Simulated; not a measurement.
Records of electronic-structure calculations. Some values are withheld and marked by numbers in brackets.

### Vibrations at V_B-H2 in BN (F-43m)

The cell holds 65 atoms: 31 B, 32 N and 2 H. Cell: a = 7.219 Å, b = 7.219 Å, c = 7.219 Å, α = 90.0°, β = 90.0°, γ = 90.0°. It derives from BN (space group F-43m). Nearest the centre at fractional (0.500, 0.500, 0.500): H64 at 0.73 Å, H65 at 0.74 Å, N46 at 1.69 Å, N53 at 1.69 Å, N8 at 1.70 Å, N31 at 1.71 Å, B42 at 2.53 Å, B50 at 2.53 Å.

| Property | Result |
| --- | --- |
| method | plane-wave PAW DFT, r2SCAN; finite-displacement force constants among the atoms nearest to a defect, the others at rest |
| program | unnamed code |
| settings | cutoff 500 eV, 1×1×1 k-mesh, smearing width 0.01 eV, host energy dense -272.003 eV/atom, host miss at planned k 0.0414062 eV/atom, planned k 1x1x1 Gamma-centred, sites displaced 6, cell from the host's, relaxed in a run of its own |
| cost | 1 run, 4.5 min in all on 4 threads of Arm Neoverse V2, shared host (the runs of this entry) |
| notes | One k-point samples the zone, so gaps and level spacings can miss the band edges. The program’s warnings: locked moment state unchecked and xc grid below advised for finite displacements. Limits: harmonic modes at zero temperature, the far atoms held, one cell of 65 atoms sampled at the zone centre, and r2SCAN’s own bond lengths, which move frequencies by a few per cent. The run warns that the grid of the exchange–correlation energy is coarse for finite displacements. |
| atoms displaced | 6 |
| highest modes | [1] |
| highest mode lies on | 2 H atoms, share 0.95 |

Fill in the bracketed values.

[1] highest modes (B31H2N32 (V_B-H2)): 3591, 3474, 1528, 1178 cm⁻¹. The highest mode among the displaced atoms lies at 3591 cm⁻¹, with a share of 0.95 on 2 H atoms.

[Hosts, paths, dates, database ids (printed as entryN), source tags and the programs' standing remarks are cut or masked in the printed files.]
